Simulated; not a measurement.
**Simulated STM of Mn monolayer on Al(111), started ferromagnetic**

Wanted: filled- and empty-state images of Mn monolayer on Al(111), started ferromagnetic.

Main program and level: unnamed code; plane-wave DFT, PBE, built-in PAW, in the first sound run; inputs show where later runs differ.

In doubt: warnings of the run leave room for a lower electronic state, so energies may not be the lowest and differences between runs may mislead.

## Step 1: Set-up

The cell holds 10 atoms: 8 Al and 2 Mn. Cell: a = 5.728 Å, b = 2.864 Å, c = 26.353 Å, α = 90.0°, β = 90.0°, γ = 60.0°. Vacuum lies along c.

## Step 2: Relaxing the slab

The structure is relaxed first, because levels and dipoles at a surface follow the positions of the outer atoms.

File input.yaml:

```yaml
crystal:
  lattice:
    - [5.7275649276, 0.0, 0.0]
    - [1.4318912319, 2.4801083646, 0.0]
    - [0.0, 0.0, 26.3530743609]
  atoms:
    - { symbol: Al, position: [0.33333333, 0.66666667, 0.3225430128] }
    - { symbol: Al, position: [0.83333333, 0.66666667, 0.3225430128] }
    - { symbol: Al, position: [0.0, 0.0, 0.4112715064] }
    - { symbol: Al, position: [0.5, 0.0, 0.4112715064] }
    - { symbol: Al, position: [0.16666667, 0.33333333, 0.5] }
    - { symbol: Al, position: [0.66666667, 0.33333333, 0.5] }
    - { symbol: Al, position: [0.33333333, 0.66666667, 0.5887284936] }
    - { symbol: Al, position: [0.83333333, 0.66666667, 0.5887284936] }
    - { symbol: Mn, position: [0.0, 0.0, 0.6774569872], spin: 3.0 }
    - { symbol: Mn, position: [0.5, 0.0, 0.6774569872], spin: 3.0 }
magnetization:
  spin_polarized: true
kpoints:
  mp_grid: { grid: [6, 11, 1] }
hamiltonian:
  xc: pbe
scf:
  occupations: { method: fermi_dirac, width: 0.1 }
  convergence: { dr2_threshold: 1.0e-08 }
efield:
  axis: 3
  dipole_correction: true
  ramp_position: 0.97
  ramp_width: 0.06
relax:
  f_tol: 0.015
  max_steps: 90
  constraints: [{ sites: [0, 1, 2, 3] }]
output:
  write_potential: true
  write_density: true
  volumetric_format: npy
```

The run is started by

```
$ dft run input.yaml --threads 2 --pin off --max-ram 3072MiB --backend cpu --events-out ev --progress --plain --runs-dir out
```

Numbers of over 12 decimals in the logs are rounded to 6 here.

Log:

```text
Warning: crystal.symmetry: narrowed to the stabiliser of the k-point mesh — unitary ops 4 → 2; excluded 2 operations that carry a point of the 6×11×1 mesh (shift [0, 0, 0]) off the mesh (the run samples exactly the mesh kpoints.mp_grid names, as under crystal.symmetry.detect: false, and its converged state has the mesh's symmetry, not the crystal's; ε∞, the Born charges and the force constants of a linear response (`dielectric:` by the response, `phonons.method: dfpt`) are averaged over those of the crystal's operations that the state keeps within a tolerance, where `mesh_tensors`, `unaveraged_element` or `gamma_mean_max_change_ev_ang2` stands beside them; [rest of the remark cut]
Engine: dft, aarch64-unknown-linux-gnu
Pseudopotentials: kind: paw
Pseudopotential: Al, paw, valence charge 3, recommended cutoff 420 eV (normal), Al.paw
Pseudopotential: Mn, paw, valence charge 15, recommended cutoff 420 eV (normal), Mn.paw
Functional definition: PBE
  parameter kappa = 0.804
  parameter beta = 0.066725
  exchange = pbe_x(kappa = kappa, mu = beta*pi^2/3)
  correlation = pbe_c(beta = beta)
Crystal: 10 atoms, lattice volume = 374.345 Å³
Basis set: ecut = 420 eV, 7333 PW (Γ), exchange–correlation on 80×40×360 points (8 copies of the dense FFT grid, shifted against one another)
Bands: 40, of which v1, the nominal top of the filled ones, is band 27 counted from 1 (26 counted from 0)
Symmetry: 2 space group operations
k-points: 34 of 66 (time reversal used)
Non-local potential: Al, projectors of the file, l = 0: 2, l = 1: 2, l = 2: 1
Non-local potential: Mn, projectors of the file, l = 0: 3, l = 1: 2, l = 2: 3, l = 3: 1
PAW form: soft (Blöchl's): semilocal exchange-correlation on the pseudo side does not see the compensation charge
PAW one-centre angular grid: Al, 110 points (default); XC on 64 Gauss nodes
PAW one-centre angular grid: Mn, 590 points (default); XC on 64 Gauss nodes
Initial density: superposition of atomic densities (neutral atoms: chi_scale 0, normalization atom)
Starting moments: Σ|m| = 6 μB on 2 of 10 sites
Initial wavefunctions: pseudopotential atomic-orbital guess
Functional: x = pbe(κ = 0.804, μ = 0.219515), c = pbe(β = 0.066725)
SCF iter   1: F=—  HF=-12094.733297 eV  |F-HF|=—  |Δ(HF+E_count)|=         —  Δρ=1.64e-2 (↑1.47e-2 ↓1.64e-2)  dr2=1.19e1  dr2_m=5.24e-1  M=6.639 μB ∫|m|=6.925 μB  β_m=1.00  ethr=3.10e-3  p=0.000 e·Å  D=1.49e-9 V/Å  ΔV_dip=-0.00 eV  dr2_dipole=7.61e-2  V_vac-E_F(+/−)=6.66/6.66 eV  ⟨swp⟩=11.7  Hψ=15228  notcnv=0  defer=5
Mixer restart at iter 1: flushing history
efield: sawtooth ramp at fractional position 0.9700 (set: `efield.ramp_position`, or a place that a band, a saddle search or an elastic batch's reference lends), width 0.0600; the density the first Hamiltonian is built on has a dipole p = 0.000 e·Å; the dipole correction subtracts the counter field D = 1.49e-9 V/Å, which shifts the + side's vacuum level by -0.00 eV against the − side's; the planar-averaged density in the ramp window peaks in size at 5.9e-8 e/Å³
preconditioner: auto → LDOS  [metal: Δε(μ)=0.002 eV  Ē_g=5.375 eV  σ=0.100 eV  W_gap=0.01  n_scr=42 (ndim 8)  ℏωp=11.8 eV  f_vac=0.465  D(μ)=7.72/eV (n_scr^D=42)]
spin=Collinear: LDOS preconditioning applied to the charge; magnetization (m = ρ↑ − ρ↓) channel mixes plain (no charge-response kernel on spin).
SCF iter   2: F=—  HF=-12094.460555 eV  |F-HF|=—  |Δ(HF+E_count)|=   2.73e-1  Δρ=7.73e-3 (↑6.40e-3 ↓7.73e-3)  dr2=5.70e0  dr2_m=2.44e-2  M=6.857 μB ∫|m|=7.245 μB  β_m=0.45  ethr=3.10e-3  p=0.010 e·Å  D=4.61e-3 V/Å  ΔV_dip=-0.12 eV  dr2_dipole=5.24e-2  V_vac-E_F(+/−)=5.80/5.92 eV  ⟨swp⟩=2.7  Hψ=4537  notcnv=0  defer=36
density mixer auto → msr1: a metal under ldos (density of states about μ 1.54 of a free-electron gas's, 42 screened modes)
SCF iter   3: F=—  HF=-12094.336196 eV  |F-HF|=—  |Δ(HF+E_count)|=   1.24e-1  Δρ=5.99e-3 (↑5.99e-3 ↓5.33e-3)  dr2=3.69e-1  dr2_m=9.26e-2  M=7.378 μB ∫|m|=7.883 μB  β_m=0.70  ethr=3.10e-3  p=0.015 e·Å  D=7.11e-3 V/Å  ΔV_dip=-0.19 eV  dr2_dipole=1.06e-3  V_vac-E_F(+/−)=4.39/4.57 eV  ⟨swp⟩=3.4  Hψ=5179  notcnv=0  defer=36
SCF iter   4: F=—  HF=-12094.733543 eV  |F-HF|=—  |Δ(HF+E_count)|=   3.97e-1  Δρ=3.60e-3 (↑2.60e-3 ↓3.60e-3)  dr2=3.18e-2  dr2_m=3.20e-2  M=7.771 μB ∫|m|=8.221 μB  β_m=0.85  ethr=6.83e-4  p=0.012 e·Å  D=5.82e-3 V/Å  ΔV_dip=-0.15 eV  dr2_dipole=9.26e-3  V_vac-E_F(+/−)=4.02/4.18 eV  ⟨swp⟩=4.1  Hψ=5427  notcnv=0  defer=30
SCF iter   5: F=—  HF=-12094.802552 eV  |F-HF|=—  |Δ(HF+E_count)|=         —  Δρ=3.44e-3 (↑3.44e-3 ↓1.27e-3)  dr2=6.10e-2  dr2_m=1.54e-2  M=8.028 μB ∫|m|=8.435 μB  β_m=0.85  ethr=5.89e-5  p=0.013 e·Å  D=6.28e-3 V/Å  ΔV_dip=-0.17 eV  dr2_dipole=1.57e-2  V_vac-E_F(+/−)=3.84/4.01 eV  ⟨swp⟩=2.9  Hψ=5748  notcnv=0  defer=30
SCF iter   6: F=—  HF=-12094.790792 eV  |F-HF|=—  |Δ(HF+E_count)|=   1.18e-2  Δρ=1.83e-3 (↑1.83e-3 ↓6.60e-4)  dr2=1.60e-2  dr2_m=4.63e-3  M=8.008 μB ∫|m|=8.411 μB  β_m=0.73  ethr=5.89e-5  p=0.014 e·Å  D=6.89e-3 V/Å  ΔV_dip=-0.18 eV  dr2_dipole=1.02e-3  V_vac-E_F(+/−)=3.83/4.02 eV  ⟨swp⟩=2.4  Hψ=5546  notcnv=0  defer=30
SCF iter   7: F=—  HF=-12094.788368 eV  |F-HF|=—  |Δ(HF+E_count)|=   2.42e-3  Δρ=1.91e-4 (↑1.10e-4 ↓1.91e-4)  dr2=3.60e-4  dr2_m=5.38e-5  M=8.009 μB ∫|m|=8.409 μB  β_m=0.80  ethr=2.97e-5  p=0.012 e·Å  D=5.79e-3 V/Å  ΔV_dip=-0.15 eV  dr2_dipole=1.59e-5  V_vac-E_F(+/−)=3.92/4.08 eV  ⟨swp⟩=2.3  Hψ=4129  notcnv=0  defer=29
SCF iter   8: F=—  HF=-12094.788395 eV  |F-HF|=—  |Δ(HF+E_count)|=   2.71e-5  Δρ=9.32e-5 (↑9.32e-5 ↓6.22e-5)  dr2=1.31e-4  dr2_m=4.26e-6  M=8.008 μB ∫|m|=8.407 μB  β_m=0.76  ethr=6.66e-7  p=0.011 e·Å  D=5.14e-3 V/Å  ΔV_dip=-0.14 eV  dr2_dipole=1.34e-5  V_vac-E_F(+/−)=3.94/4.08 eV  ⟨swp⟩=2.6  Hψ=5098  notcnv=0  defer=29
SCF iter   9: F=—  HF=-12094.788413 eV  |F-HF|=—  |Δ(HF+E_count)|=   1.79e-5  Δρ=5.90e-5 (↑5.90e-5 ↓3.21e-5)  dr2=5.52e-5  dr2_m=6.09e-6  M=8.006 μB ∫|m|=8.405 μB  β_m=0.71  ethr=2.43e-7  p=0.010 e·Å  D=4.96e-3 V/Å  ΔV_dip=-0.13 eV  dr2_dipole=2.25e-5  V_vac-E_F(+/−)=3.95/4.08 eV  ⟨swp⟩=2.1  Hψ=3779  notcnv=0  defer=29
SCF iter  10: F=—  HF=-12094.788415 eV  |F-HF|=—  |Δ(HF+E_count)|=   2.13e-6  Δρ=1.89e-5 (↑9.58e-6 ↓1.89e-5)  dr2=2.82e-6  dr2_m=1.59e-7  M=8.005 μB ∫|m|=8.405 μB  β_m=0.59  ethr=1.02e-7  p=0.010 e·Å  D=4.72e-3 V/Å  ΔV_dip=-0.12 eV  dr2_dipole=1.17e-7  V_vac-E_F(+/−)=3.96/4.09 eV  ⟨swp⟩=1.8  Hψ=3151  notcnv=0  defer=29
[...]
density mixer auto → msr1: a metal under ldos (density of states about μ 1.40 of a free-electron gas's, 42 screened modes)
SCF iter   3: F=—  HF=-12094.964415 eV  |F-HF|=—  |Δ(HF+E_count)|=   1.15e-4  Δρ=1.37e-4 (↑1.37e-4 ↓1.29e-4)  dr2=2.31e-4  dr2_m=5.10e-5  M=7.582 μB ∫|m|=8.051 μB  β_m=0.62  ethr=2.49e-6  p=0.004 e·Å  D=1.96e-3 V/Å  ΔV_dip=-0.05 eV  dr2_dipole=1.47e-5  V_vac-E_F(+/−)=3.97/4.02 eV  ⟨swp⟩=1.9  Hψ=3538  notcnv=0  defer=34
SCF iter   4: F=—  HF=-12094.964442 eV  |F-HF|=—  |Δ(HF+E_count)|=   2.75e-5  Δρ=2.66e-5 (↑2.66e-5 ↓1.78e-5)  dr2=1.33e-5  dr2_m=1.27e-6  M=7.580 μB ∫|m|=8.049 μB  β_m=0.62  ethr=4.27e-7  p=0.004 e·Å  D=1.84e-3 V/Å  ΔV_dip=-0.05 eV  dr2_dipole=1.03e-5  V_vac-E_F(+/−)=3.97/4.02 eV  ⟨swp⟩=1.9  Hψ=3500  notcnv=0  defer=34
SCF iter   5: F=—  HF=-12094.964444 eV  |F-HF|=—  |Δ(HF+E_count)|=   1.91e-6  Δρ=7.37e-6 (↑6.32e-6 ↓7.37e-6)  dr2=1.57e-6  dr2_m=6.44e-8  M=7.581 μB ∫|m|=8.049 μB  β_m=0.74  ethr=2.47e-8  p=0.004 e·Å  D=1.79e-3 V/Å  ΔV_dip=-0.05 eV  dr2_dipole=9.39e-7  V_vac-E_F(+/−)=3.97/4.02 eV  ⟨swp⟩=1.9  Hψ=3600  notcnv=0  defer=34
SCF iter   6: F=—  HF=-12094.964445 eV  |F-HF|=—  |Δ(HF+E_count)|=   7.97e-7  Δρ=4.96e-6 (↑4.96e-6 ↓2.74e-6)  dr2=1.41e-7  dr2_m=3.61e-8  M=7.581 μB ∫|m|=8.049 μB  β_m=0.85  ethr=2.91e-9  p=0.004 e·Å  D=1.72e-3 V/Å  ΔV_dip=-0.05 eV  dr2_dipole=1.66e-8  V_vac-E_F(+/−)=3.97/4.02 eV  ⟨swp⟩=2.3  Hψ=4072  notcnv=0  defer=34
SCF iter   7: F=—  HF=-12094.964445 eV  |F-HF|=—  |Δ(HF+E_count)|=   1.12e-7  Δρ=1.68e-6 (↑1.36e-6 ↓1.68e-6)  dr2=1.85e-7  dr2_m=2.62e-9  M=7.580 μB ∫|m|=8.049 μB  β_m=0.85  ethr=2.61e-10  p=0.004 e·Å  D=1.70e-3 V/Å  ΔV_dip=-0.04 eV  dr2_dipole=1.11e-7  V_vac-E_F(+/−)=3.97/4.02 eV  ⟨swp⟩=2.6  Hψ=5242  notcnv=0  defer=34
SCF iter   8: F=—  HF=-12094.964445 eV  |F-HF|=—  |Δ(HF+E_count)|=   2.86e-8  Δρ=6.89e-7 (↑6.89e-7 ↓3.41e-7)  dr2=2.92e-9  dr2_m=3.88e-10  M=7.580 μB ∫|m|=8.049 μB  β_m=0.90  ethr=2.61e-10  p=0.003 e·Å  D=1.69e-3 V/Å  ΔV_dip=-0.04 eV  dr2_dipole=6.59e-10  V_vac-E_F(+/−)=3.97/4.01 eV  ⟨swp⟩=2.1  Hψ=3656  notcnv=0  defer=34
SCF iter   9: F=-12094.964445 eV  HF=-12094.964445 eV  |F-HF|=2.72e-9  |Δ(HF+E_count)|=   5.17e-9  Δρ=7.87e-7 (↑7.87e-7 ↓1.64e-7)  dr2=2.82e-9  dr2_m=5.41e-10  M=7.580 μB ∫|m|=8.049 μB  ethr=5.41e-12  p=0.003 e·Å  D=1.68e-3 V/Å  ΔV_dip=-0.04 eV  dr2_dipole=6.97e-10  V_vac-E_F(+/−)=3.97/4.01 eV  ⟨swp⟩=6.5  Hψ=16808  notcnv=0
SCF 4 converged in 9 iterations: F = -12094.964445 eV  dr2 = 2.82e-9
relax step   4: F+E_penalty+E_count = -12094.96444532 eV  Δ(F+E_penalty+E_count) = -1.147e-4 eV  max|allowed force component| = 9.655e-3 eV/Å  Δτ_max = 0.0094 Å  (9 SCF iters, accepted)
NSCF: frozen V_eff on 34 k-points
the band table was solved once a step of the walk had ended and its energy, with any forces and stress, was formed, with the checks that follow a solve (13788 applications of the Hamiltonian). They found nothing against the state; the energy, forces and stress were not computed again (output.eigenvalues in the input reference)
WARN: The output density's exchange-correlation potential varies sharply where the density is thin. Do not read a vacuum level from v_tot or v_xc, or from such a field of the output density. On a cell that repeats whose density bears no net charge and no dipole along the vacuum's axis use v_es (v_loc + v_h of the components); under efield.dipole_correction with no amplitude use v_es + v_field, which holds any externa [...]
WARN: an SCF from antiferromagnetic starting moments (0.00, 0.00, 0.00, 0.00, 0.00, 0.00, 0.00, 0.00, -3.59, 3.59 Bohr magnetons, atom by atom) was not made, by what the run has read of turns of its moments that order reads lower: the deck asks for what bars it, or types moments that do (magnetization.spin_polarized, in the input reference, names some of the keys), or the run goes by scf.lower_state_search: light, the default, which as a rule tries one only behind a close that has lost an order of both signs, or on which an open d or half-filled 4f shell of a PAW file has lost a moment that was set nearer to Hund's than to what is left; [rest of the remark cut]
SCF converged after 9 iterations
Magnetization: 7.5804 μB (30.7902 up, 23.2098 down)
Absolute magnetization: 8.0535 μB (∫|ρ↑−ρ↓|, with the PAW one-centre terms)
Spin contamination: 0.4653 ħ² per cell (⟨S²⟩ above its minimum at these occupations)
Per-site moments (μB) at R_I (Å): [(0.011340, 1.181310), (0.011340, 1.181310), (0.00657831, 1.165435), (0.00657831, 1.165435), (0.00788284, 1.165435), (0.00788284, 1.165435), (-0.052068, 1.094310), (-0.052068, 1.094310), (3.517390, 1.094310), (3.517390, 1.094310)]
Free energy (F): -12094.964445 eV
Harris-Foulkes:  -12094.964445 eV  (|F-HF|=2.72e-9)
Internal energy: -12094.750566 eV  (E = F + TS)
E sigma→0 (E₀):  -12094.857505 eV
Entropy (-TS):   -0.213880 eV (-21.388 meV/atom)
Fermi energy:    1.736632 eV
Dipole field:    D = 0.001657 V/Å  (p = 0.003428 e·Å, saw-weighted, corrected)
Work function:   Φ+ = 3.9709 eV   Φ− = 4.0145 eV
Levels:          The Fermi level and band energies are counted from a zero that moves with the ramp; work functions are not
--- Per-component energies (eV) ---
  E_band       = -928.902518
  E_kinetic    = 781.435183
  E_local      = -35908.305125  (includes V_loc(G=0)·N_el)
  E_nonlocal   = 580.104813
  E_hartree    = 17385.977624
  E_xc         = -538.425336
  E_vxc        = -513.393968  (∫ρ·V_xc dr)
  E_paw        = -6347.632874  (= ΣΔE_a)
  E_vpaw       = -640.529190  (= ΣTr[D̂ρ^β])
  E_aug_tail   = -0.000036  (compensation charges beyond the density's cutoff)
  E_efield     = 0.000003  (sawtooth field / dipole correction)
  E_vefield    = -0.168784  (∫n·V_field dr)
  E_ewald      = 11952.095183
  E_smearing   = -0.213880  (= −TS)
  E_closure    = -0.000000  (closes the sum)
  Σ components = -12094.964445   (vs F -12094.964445, Δ=0.00e0)
--- Forces (eV/Å), atoms counted from 1 ---
  atom   1  Al    -0.00288451    -0.00049854     0.00071025
  atom   2  Al    -0.00288451    -0.00049854     0.00071025
  atom   3  Al     0.00314475     0.00018906    -0.00611473
  atom   4  Al     0.00314475     0.00018906    -0.00611473
  atom   5  Al    -0.00006197     0.00005804     0.00965526
  atom   6  Al    -0.00006197     0.00005804     0.00965526
  atom   7  Al    -0.00021044     0.00025237    -0.00378160
  atom   8  Al    -0.00021044     0.00025237    -0.00378160
  atom   9  Mn     0.00001209    -0.00000066    -0.00046678
  atom  10  Mn     0.00001209    -0.00000066    -0.00046678
  max |Σ_I F_I| component: 4.80e-6 eV/Å
--- Band table (eV; the first three rows and the last of 68) ---
  k-point 0 ↑: bands = [... 23 lower, -0.2432, -0.2058, -0.1362, 0.1597, 0.1615, 0.3659, 0.9819, 1.0811, ... 9 higher]
  k-point 1 ↑: bands = [... 23 lower, -0.3132, -0.2368, -0.1953, 0.1368, 0.2783, 0.2841, 0.9921, 1.2305, ... 9 higher]
  k-point 2 ↑: bands = [... 23 lower, -0.4038, -0.2724, -0.0509, 0.0778, 0.6799, 0.6945, 1.1831, 2.1045, ... 9 higher]
  k-point 33 ↓: bands = [... 23 lower, 1.5479, 1.6187, 1.8513, 1.9116, 2.1053, 2.4148, 2.5687, 2.6788, ... 9 higher]
--- Relaxed structure (4 steps of the walk, 4 accepted, 0 SCFs on fresh bases) ---
  F+E_penalty+E_count = -12094.96444532 eV   max|allowed force component| = 9.655e-3 eV/Å
  atoms:
    - { symbol: Al, position: [0.333333, 0.66666667, 0.3225430128] }
    - { symbol: Al, position: [0.833333, 0.66666667, 0.3225430128] }
    - { symbol: Al, position: [0.0, 0.0, 0.4112715064] }
    - { symbol: Al, position: [0.500000, 0.0, 0.4112715064] }
    - { symbol: Al, position: [0.167024, 0.334540, 0.498287] }
    - { symbol: Al, position: [0.667024, 0.334540, 0.498287] }
    - { symbol: Al, position: [0.332230, 0.670932, 0.586399] }
    - { symbol: Al, position: [0.832230, 0.670932, 0.586399] }
    - { symbol: Mn, position: [-0.00137889, 0.00476876, 0.665160] }
    - { symbol: Mn, position: [0.498621, 0.00476876, 0.665160] }
```

Wall time 7.7 min (2 threads of Arm Neoverse N1, shared host); peak memory 1.1 GiB.

Step by step:

| step | energy less that of the first step (eV) | largest force component (eV/Å) |
| --- | --- | --- |
| 1 | 0.0000 | 0.5699 |
| 2 | -0.1625 | 0.0687 |
| 3 | -0.1759 | 0.0158 |
| 4 | -0.1760 | 0.0097 |

The atoms that moved most (Å):

| atom | dx | dy | dz | length |
| --- | --- | --- | --- | --- |
| Mn10 | -0.001 | 0.012 | -0.324 | 0.324 |
| Mn9 | -0.001 | 0.012 | -0.324 | 0.324 |
| Al7 | 0.000 | 0.011 | -0.061 | 0.062 |
| Al8 | 0.000 | 0.011 | -0.061 | 0.062 |
| Al5 | 0.004 | 0.003 | -0.045 | 0.045 |
| Al6 | 0.004 | 0.003 | -0.045 | 0.045 |

Numbers from this step:

```
energy at zero smearing        : -12094.8575 eV
total moment                   : 7.580 μB
work function, upper face      : 3.971 eV
work function, lower face      : 4.015 eV
dipole along the normal        : 0.003428 e·Å
step between the vacuum levels : -0.04367 eV
```

Site moment by atom:

| atom | site moment (μB) |
| --- | --- |
| Al1 | 0.01 |
| Al2 | 0.01 |
| Al3 | 0.01 |
| Al4 | 0.01 |
| Al5 | 0.01 |
| Al6 | 0.01 |
| Al7 | -0.05 |
| Al8 | -0.05 |
| Mn9 | 3.52 |
| Mn10 | 3.52 |

The relaxation took 4 steps and lowered the energy by 0.18 eV; the largest force on the free atoms ends at 0.0097 eV/Å.

The work function of the upper face is 3.97 eV.

(Continued in part 2 of 3.)

[Logs are printed without paths, hosts, clocks, repeated set-up lines and the standing remarks that a program may print on its own settings, such as how far it seeks lower states.]

[Hosts, paths, dates, database ids (printed as entryN), source tags and the programs' standing remarks are cut or masked in the printed files.]
